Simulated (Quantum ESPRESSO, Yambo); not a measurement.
# A GW chain in Yambo: BiTeBr (1T monolayer (Janus)), part 3 of 3

How does a plane-wave GW calculation on BiTeBr (1T monolayer (Janus)) run from the first input to the gap?

Quantum ESPRESSO 7.5 and Yambo 5.3.0; PBE and many-body steps on it, plane waves. Known limits of the many-body steps: not at the basis limit; no spin-orbit coupling.

So far. Step 3 (Bands along the symmetry lines): The gap is 1.622 eV, +0.004 eV from the run before at this level. Step 4 (Empty states on the mesh, 6×6×1 mesh, 380 bands): On this mesh the gap is 1.644 eV.

**6. Screening and self-energy, 6×6×1 mesh, 194 bands, screening to 108.8 eV**

G0W0 replaces the xc potential by the self-energy, built once from these orbitals. Only a window of levels is corrected, while the sums run over the empty bands that the input names.

This step: G0W0 on PBE, plane waves, norm-conserving pseudopotentials.

gw2.in reads:

```
HF_and_locXC
gw0
dyson
ppa
em1d
rim_cut
rim_w
RandQpts= 3000000
RandGvec= 100 RL
CUTGeo= "slab z"
RandGvecW= 9 RL
EXXRLvcs= 88 Ry
VXCRLvcs= 352 Ry
Chimod= "HARTREE"
% BndsRnXp
 1 | 194 |
%
NGsBlkXp= 8 Ry
% LongDrXp
 1 | 1 | 0 |
%
% GbndRnge
 1 | 194 |
%
DysSolver= "n"
ExtendOut
PPAPntXp= 27.21138 eV
% QPkrange
 2 | 2 | 31 | 34 |
 1 | 1 | 31 | 34 |
%
```

Started as:

```bash
OMP_NUM_THREADS=1 mpirun -n 8 yambo -F gw2.in -J gw2 -C gw2 > gw2.log
```

Output:

```text
 Yambo, version 5.3.0

 [02] CORE Variables Setup
 =========================

  [... cell, symmetries and grids as in the set-up ...]

  [02.05] Energies & Occupations
  ==============================

  [X] === General ===
  [X] Electronic Temperature                        :  0.000000  0.000000 [eV K]
  [X] Bosonic    Temperature                        :  0.000000  0.000000 [eV K]
  [X] Finite Temperature mode                       : no
  [X] El. density                                   :  0.24417E+24 [cm-3]
  [X] Fermi Level                                   : -0.703440 [eV]

  [X] === Gaps and Widths ===
  [X] Conduction Band Min                           :  1.643561 [eV]
  [X] Valence Band Max                              :  0.000000 [eV]
  [X] Filled Bands                                  :   32
  [X] Empty Bands                                   :    33   380
  [X] Direct Gap                                    :  1.818147 [eV]
  [X] Direct Gap localized at k                     :  1
  [X] Indirect Gap                                  :  1.643561 [eV]
  [X] Indirect Gap between kpts                     :  2  1
  [X] Last valence band width                       :  0.684157 [eV]
  [X] 1st conduction band width                     :  1.460528 [eV]

 [03] Transferred momenta grid and indexing
 ==========================================

 IBZ Q-points                                      :   7
 BZ  Q-points                                      :   36

 K/Q-points units:
 rlu = crystal or reduced units; cc = cartesian coordinates; iku = interal k-units

 Q [1]          [rlu]:  0.000000  0.000000  0.000000
 Q [2]          [rlu]: -0.27545E-17  0.16667       0.0000
 Q [3]          [rlu]: -0.55089E-17  0.33333       0.0000
 Q [4]          [rlu]:  0.82634E-17 -0.50000       0.0000
 Q [5]          [rlu]:  0.166667  0.166667  0.000000
 Q [6]          [rlu]:  0.166667  0.333333  0.000000
 Q [7]          [rlu]:  0.333333  0.333333  0.000000

 [04] Coloumb potential Random Integration (RIM)
 ===============================================

 Performing RIM of v_slab

  [04.01] RIM initialization
  ==========================

  * Diagonal components only detected *

  8 x (sBL volume)        :  0.031164 [a.u.]
  sBZ random points       :  3000000
  Points outside the sBZ  :  24000829
  RL volume               :  0.140237 [a.u.]
  Integrated volume       :  0.140232 [a.u.]

  [04.02] RIM integrals
  =====================

  Gamma point sphere radius             :  0.034545 [a.u.]
  Points outside the sphere             :  2398884
  [Int_sBZ(q=0) 1/q^2]*(Vol_sBZ)^(-1/3) =:  7.450187
                                 should be <:  7.795600

  Summary of Coulomb integrals for non-metallic bands |Q|[au] RIM/Bare

  Q [1] 0.100000E-4 0.955691 * Q [2] 0.147124 0.980417
  Q [5] 0.254826 1.019411 * Q [3] 0.294248 1.020134
  Q [6] 0.389254 1.016611 * Q [4] 0.441372 1.014170
  Q [7] 0.509653 1.011101
  Non-periodic chartesian directions : none
  Optical renormalization            :  30.23562 [au]
  Polarizability dimension           : length

 [05] Coloumb potential CutOffslab
 =================================

 Cut directionsZ
 Slab Cutoff:Z
 Symmetry test passed : yes

 [06] Dipoles
 ============

  [06.01] Setup: observables and procedures
  =========================================

  [WARNING] [x,Vnl] slows the Dipoles computation. To neglect it rename the ns.kb_pp file

 [07] Dynamic Dielectric Matrix (PPA)
 ====================================

 [SLK-Inversion]  Pools        :  2
 [SLK-Inversion]  BLACS grid   :  2  2

 [WR./gw2//ndb.pp]---------------------------------------------------------------
  Brillouin Zone Q/K grids (IBZ/BZ)                :    7   36    7   36
  RL vectors                                       :  28517 [WF]
  Coulomb cutoff potential                         : slab z
  Electronic Temperature                           :  0.000000 [K]
  Bosonic    Temperature                           :  0.000000 [K]
  PPA    diel. fun.  energies                      : Perdew, Burke & Ernzerhof(X)+Perdew, Burke & Ernzerhof(C)
  wavefunctions                                    : Perdew, Burke & Ernzerhof(X)+Perdew, Burke & Ernzerhof(C)
  Global Gauge                                     : length
  X matrix size                                    :   687
  X band range                                     :    1  194
  X e/h energy range                               : -1.000000 -1.000000 [eV]
  X Time ordering                                  : R
  X Hxc Kernel                                     : HARTREE
  X Drude frequency                                :  0.000000  0.000000
  X poles                                          :  100.0000 [o/o]
  RL vectors in the sum                            :  28517
  [r,Vnl] included                                 : yes
  Field direction                                  :  0.707107E-5  0.707107E-5   0.00000
  BZ energy Double Grid                            : no
  BZ energy DbGd points                            : 0
  BZ Q point size factor                           : -1.000000
  X Optical Averaged directions                    : none

 [08] Local Exchange-Correlation + Non-Local Fock
 ================================================

 [VXC] Plane waves :  197395
 [EXS] Plane waves :  24691

 QP @ state[ 1 ] K range:  1  2
 QP @ state[ 1 ] b range:   31   34

 [xc] Functional : Perdew, Burke & Ernzerhof(X)+Perdew, Burke & Ernzerhof(C)
 [xc] LIBXC used to calculate xc functional
  PP Number of Atomic Species                      :  3
  NLCC RL compoments                               :  197395
  PP Number of Atomic Species                      :  3
  NLCC RL compoments                               :  197395

 [xc] E_xc :  -49.85618 [Ha]
      E_xc :  -99.71237 [Ry]

  Local XC kind (lXC) : Perdew, Burke & Ernzerhof(X)+Perdew, Burke & Ernzerhof(C)
  Non-Local XC kind (nlXC) : Hartree-Fock

  Corrections @ K [1] :  [eV]
 <31|nlXC|31> = -14.65953 -0.44586E-17 <31|lXC|31> = -12.86751  0.18882E-15
 <32|nlXC|32> = -14.65952  0.61822E-18 <32|lXC|32> = -12.86751 -0.64359E-34
 <33|nlXC|33> = -8.060029  0.18362E-17 <33|lXC|33> = -11.13327  0.37763E-15
 <34|nlXC|34> = -8.872360  0.39884E-17 <34|lXC|34> = -12.15704  0.37763E-15

  Corrections @ K [2] :  [eV]
 <31|nlXC|31> = -15.28943  0.21150E-17 <31|lXC|31> = -13.03837  0.94408E-16
 <32|nlXC|32> = -15.13268  0.19548E-17 <32|lXC|32> = -13.03185 -0.94408E-16
 <33|nlXC|33> = -8.267625  0.17739E-17 <33|lXC|33> = -11.38558 -0.18882E-15
 <34|nlXC|34> = -9.020184 -0.38648E-18 <34|lXC|34> = -12.43889  0.18882E-15

 [09] Dyson equation: Newton solver
 ==================================

  [09.01] RIM-W interpolation
  ===========================

  [WARNING] RIM-W works only for 2D semiconductors with slab cutoff
  Found compatible q grid: 2D
  q_min[ 1 ]:  0.16667      0.49973E-11   0.0000     [rlu]
   0.166667  0.083333  0.000000 [iku]
  q_min[ 2 ]:  0.27545E-17  0.16667       0.0000     [rlu]
   0.44249E-11  0.16667       0.0000     [iku]
  G-vectors :   9
  G-vectors loaded:   61
  Number of interpolated frequencies:  2

  Evaluating coefficients q = 0
  Evaluating coefficients q = 0

  [09.02] RIM-W integrals
  =======================

  8 x (sBL volume)        :  0.031164 [a.u.]
  sBZ random points       :  3000000
  Points outside the sBZ  :  24000829
  RL volume               :  0.140237 [a.u.]
  Integrated volume       :  0.140232 [a.u.]

  [09.03] RIM integrals
  =====================

  Comparison between head Wc = W - v averages: < Wc > [au] RIM-W/RIM

   < -Wc [Q = 1] > 0.288281E-1 0.364872E-4 * < -Wc [Q = 2] > 0.005118 0.004975
   < -Wc [Q = 3] > 0.100318E-2 0.986478E-3 * < -Wc [Q = 4] > 0.349004E-3 0.345804E-3
   < -Wc [Q = 5] > 0.001444 0.001416 * < -Wc [Q = 6] > 0.486087E-3 0.480798E-3
   < -Wc [Q = 7] > 0.231360E-3 0.229366E-3

  Comparison between head Wc = W - v averages: < Wc > [au] RIM-W/RIM

   < -Wc [G = 1,G`=0] > 0.288281E-1 0.364872E-4 * < -Wc [G = 2,G`=0] >-0.001489 0.000000
   < -Wc [G = 3,G`=0] >-0.001488 0.000000 * < -Wc [G = 4,G`=0] >-0.229330E-4  0.00000
   < -Wc [G = 5,G`=0] >-0.229634E-4  0.00000 * < -Wc [G = 6,G`=0] > 0.121774E-3  0.00000
   < -Wc [G = 7,G`=0] > 0.121807E-3  0.00000 * < -Wc [G = 8,G`=0] >-0.141319E-4  0.00000
   < -Wc [G = 9,G`=0] >-0.141329E-4  0.00000

 [10] G0W0 (W PPA)
 =================

 [  GW  ] Bands range     :    1  194
 [GW/PPA] G damping       :  0.100000 [eV]

 QP @ state[ 1 ] K range:  1  2
 QP @ state[ 1 ] b range:   31   34

  Sc/G bands                                       :    1  194
  Sc/G damping                                     :  0.100000 ev
  Sc bands terminator                              : no
  Sx RL components                                 :  24691

  QP @ state[ 1 ] K range                          :  1  2
  QP @ state[ 1 ] b range                          :   31   34
  GF energies kind                                 : Perdew, Burke & Ernzerhof(X)+Perdew, Burke & Ernzerhof(C)
  GF WF`s kind                                     : Perdew, Burke & Ernzerhof(X)+Perdew, Burke & Ernzerhof(C)
  Xs energies kind                                 : Perdew, Burke & Ernzerhof(X)+Perdew, Burke & Ernzerhof(C)
  Xs WF`s kind                                     : Perdew, Burke & Ernzerhof(X)+Perdew, Burke & Ernzerhof(C)

 [14] Game Over & Game summary
```

This step gave:

| Property | Result |
| --- | --- |
| G0W0 gap on the points computed | 2.842 eV |
| starting gap on the mesh | 1.644 eV |
| k of the valence top | 0, 0.1667, 0 |
| k of the conduction bottom | 0, 0, 0 |
| least direct G0W0 gap on the computed points | 2.877 eV |
| Z at the valence top | 0.7611 |
| Z at the conduction bottom | 0.7775 |

The gap on the mesh goes from 1.64 eV to 2.84 eV, a correction of +1.20 eV. The start differs from the 1.62 eV found before because the two sample other k points.

Limits: finite bands, cutoff and mesh; no spin-orbit coupling. v1 is the top filled band, c1 the lowest empty one. The levels before and after the correction (eV, zero at the valence-band top of each column):

```csv
,conduction bottom,valence top
Kohn-Sham,1.64,0.00
G0W0,2.84,0.00
```

```csv
,level,energy (eV)
Kohn-Sham,Γ v2-v1,-0.175
Kohn-Sham,Γ c1,1.644
Kohn-Sham,Γ c2,2.630
Kohn-Sham,(0 0.167 0) v2,-0.343
Kohn-Sham,(0 0.167 0) v1,0.000
Kohn-Sham,(0 0.167 0) c1,2.202
Kohn-Sham,(0 0.167 0) c2,2.992
G0W0,Γ v2-v1,-0.035
G0W0,Γ c1,2.842
G0W0,Γ c2,3.960
G0W0,(0 0.167 0) v2,-0.340
G0W0,(0 0.167 0) v1,0.000
G0W0,(0 0.167 0) c1,3.427
G0W0,(0 0.167 0) c2,4.356
```

**7. Where the time went**

Times are wall times on the hardware named with each run, good to a factor of about two.

```csv
step,time,memory (GiB)
ground state,39 s,1.9
bands along the symmetry lines,17 s,1.6
empty states on the mesh,2.6 min,3.7
```

**8. Summary of results**

```
PBE gap                              : 1.62 eV, indirect
G0W0 gap on the mesh                 : 2.84 eV
G0W0 gap over the zone (rigid shift) : 2.82 eV
GW settings                          : 6×6×1 mesh, 194 bands, screening to 108.8 eV, Godby-Needs plasmon pole
known limits                         : not at the basis limit; no spin-orbit coupling
```

In words: G0W0 moves the gap on the mesh from 1.64 eV to 2.84 eV (+1.20 eV), with Z of 0.76 and 0.78 at the edges. The mesh misses the band edges by 0.03 eV in all; a rigid shift gives 2.82 eV for the zone. Only 2 of the mesh's irreducible points were corrected, so a valley elsewhere could overtake. The dearest step here is «screening and self-energy». Bands and cutoff are finite, so the gap is not at the basis limit. The miss can reach some tenths of an eV and take either sign; the mesh is an error of its own. In the G0W0 run levels were corrected at 2 k points alone, so a gap called «on the mesh» is the least over those, and an edge elsewhere would be missed. Where an edge is built on 6p states of lead, bismuth or thallium, scalar-relativistic gaps usually stand too wide, by a few tenths to over one eV. The many-body steps are scalar-relativistic: spin-orbit coupling is not in them.

[Paths, hosts, dates, memory and timing lines, banners, echoed tables and standing remarks are left out of the program output.]

[Logs are printed without paths, hosts, clocks, repeated set-up lines and the standing remarks that a program may print on its own settings, such as how far it seeks lower states.]

[Runs of the session that timed out or met a known fault of the program may be left out.]

[Hosts, paths, dates, database ids (printed as entryN), source tags and the programs' standing remarks are cut or masked in the printed files.]
